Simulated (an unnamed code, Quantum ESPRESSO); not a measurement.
# Calculated records

### Evanescent states of CaS, rock salt type, lattice constant set to 5.624 Å

It takes space group Fm-3m (No. 225, cubic). The conventional cell has a = 5.624 Å, b = 5.624 Å, c = 5.624 Å, α = 90.00°, β = 90.00°, γ = 90.00°. Nearest to Ca lie 6 S at 2.81 Å. Nearest to S lie 6 Ca at 2.81 Å. Farther neighbours and most contacts between anions are not listed.

```yaml
method: plane-wave DFT, LDA, GBRV ultrasoft pseudopotentials (and 2 further levels or steps)
program: Quantum ESPRESSO 7.5 and the unnamed code
settings_of_one_run: cutoff 40 Ry, fixed occupations, nbnd 20, SCF threshold 1.00e-9 Ry, gbrv-lda-1.5 potentials, 6×6×6 k-mesh, mpi ranks 2, pools 2, omp threads 1
notes: A semilocal gap is too small, often by a third to a half and by more in narrow-gap crystals, so real barriers decay faster.
gap_on_the_scf_mesh: 2.06 eV
smallest_kappa_at_mid_gap_among_the_four_k_points_at_the_zone_centre: 0.195 Å⁻¹
peak_of_the_smallest_kappa_in_the_stop_band_at_the_zone_centre: 0.219 Å⁻¹
peak_of_the_smallest_kappa_in_the_stop_band_at_1_over_2_0: 0.548 Å⁻¹
peak_of_the_smallest_kappa_in_the_stop_band_at_1_over_2_1_over_2: 0.263 Å⁻¹
peak_of_the_smallest_kappa_in_the_stop_band_at_1_over_4_0: 0.383 Å⁻¹
energy_of_the_peak_at_the_zone_centre_over_the_highest_filled_level: 1.92 eV
peak_at_the_zone_centre_by_dft: 0.219 Å⁻¹
```

With a gap of 2.06 eV on the mesh, the smallest κ at mid-gap among the four k points, at the zone centre is 0.195 Å⁻¹ (LDA, GBRV ultrasoft). For a barrier with the Fermi level at mid-gap the slowest state found, at the zone centre, loses a factor of ten in probability every 5.9 Å or so.

Wall times in the study that this comes from, which may hold more runs than are used here (LDA, CaS, 4 atoms), on shared hosts:

| program | run | k-mesh | cutoff | hardware | wall time |
| --- | --- | --- | --- | --- | --- |
| unnamed code | SCF and transmission | 6×6×6 | 420 eV | 2 threads of Intel Xeon Platinum 8488C (Sapphire Rapids) | 24 s |

Each time is that of one step. Some steps read the files of earlier runs, which need not all be listed here.

[Logs are printed without paths, hosts, clocks, repeated set-up lines and the standing remarks that a program may print on its own settings, such as how far it seeks lower states.]

[Hosts, paths, dates, database ids (printed as entryN), source tags and the programs' standing remarks are cut or masked in the printed files.]

[Maps of the electrostatic potential energy from the unnamed code leave out the sawtooth potential of an applied field or a dipole correction, so their vacuum need not be flat; planar profiles and work functions include it.]
